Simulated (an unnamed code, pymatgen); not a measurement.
**What does Ca6SnW look like in a diffractometer?**

Space group Amm2 (no. 38), a = 5.1273 Å, b = 9.6365 Å, c = 9.6065 Å.

```csv
site,atom,x,y,z
2b,W,1/2,0,0.1842
2b,Sn,1/2,0,0.6048
2a,Ca,0,0,0.8045
2a,Ca,0,0,0.4089
4d,Ca,0,0.6815,0.6224
4e,Ca,1/2,0.7314,0.3805
```

The structure is made up (other elements in a known structure type) and was relaxed with DFT (PBEsol) in that symmetry; it need not be stable.

Give the powder pattern for neutrons of λ = 1.1545 Å, 2θ from 2° to 35° (the 25 strongest lines; no thermal factor).

```tsv
2θ (°)	d (Å)	I	hkl
9.734	6.8034	1.0	011
13.762	4.8183	1.9	020
13.805	4.8032	0.8	002
16.209	4.0947	1.6	111
19.540	3.4017	3.3	022
21.846	3.0464	12.8	031
21.901	3.0388	4.5	013
23.500	2.8346	100.0	122
25.466	2.6190	11.1	131
25.514	2.6141	28.1	113
26.026	2.5636	30.8	200
27.727	2.4091	13.3	040
27.815	2.4016	12.6	004
29.493	2.2678	0.8	033
29.554	2.2632	0.9	220
29.575	2.2617	0.4	202
30.703	2.1804	3.9	140
30.784	2.1749	1.1	104
31.098	2.1534	1.8	042
31.157	2.1494	1.5	024
32.321	2.0740	1.8	133
32.754	2.0473	2.4	222
33.805	1.9854	4.8	142
34.230	1.9615	10.9	231
34.267	1.9595	3.8	213
```

The strongest lines are 122 at 23.50°, 200 at 26.03° and 113 at 25.51°. Calculated with pymatgen: kinematic powder neutron diffraction, constant wavelength, bound coherent scattering lengths of natural elements, Lorentz factor 1/(sin² θ cos θ), nuclear scattering alone.

Intensity goes as |F|² × multiplicity × Lorentz factor, with F = Σ b exp(−B s²) × Σ exp 2πi(hx + ky + lz) over the elements, s = sin θ/λ (b in fm):

| hkl | s (Å⁻¹) | W: b·T × phase sum | Sn: b·T × phase sum | Ca: b·T × phase sum | abs F | m | L | I |
| --- | --- | --- | --- | --- | --- | --- | --- | --- |
| 122 | 0.176 | 4.86 × (1.35-1.47i) | 6.22 × (-0.50-1.94i) | 4.70 × (-0.54-9.57i) | 64.2 | 8 | 24.6 | 100.0 |
| 013 | 0.165 | 4.86 × (-1.89-0.65i) | 6.22 × (0.79-1.84i) | 4.70 × (-2.83+3.89i) | 18.0 | 4 | 28.2 | 4.5 |
| 031 | 0.164 | 4.86 × (0.80+1.83i) | 6.22 × (-1.58-1.22i) | 4.70 × (-4.78-2.54i) | 30.3 | 4 | 28.4 | 12.8 |

For 122, |F| is 82 % of what all atoms in phase would give; for 013 it is 23 %.

Wall times of the underlying runs (Ca6SnW), all on 4 threads of AMD EPYC 9B45 (Zen 5), shared host:

| program | run | level | atoms | k-mesh | cutoff | wall time |
| --- | --- | --- | --- | --- | --- | --- |
| pymatgen | neutron powder pattern | – | – | – | – | 0.99 s |
| unnamed code | cell relaxation | PBEsol | 8 | 5×5×5 | 420 eV | 75 s |

[Logs are printed without paths, hosts, clocks, repeated set-up lines and the standing remarks that a program may print on its own settings, such as how far it seeks lower states.]

[A formula made up here can match a known compound.]
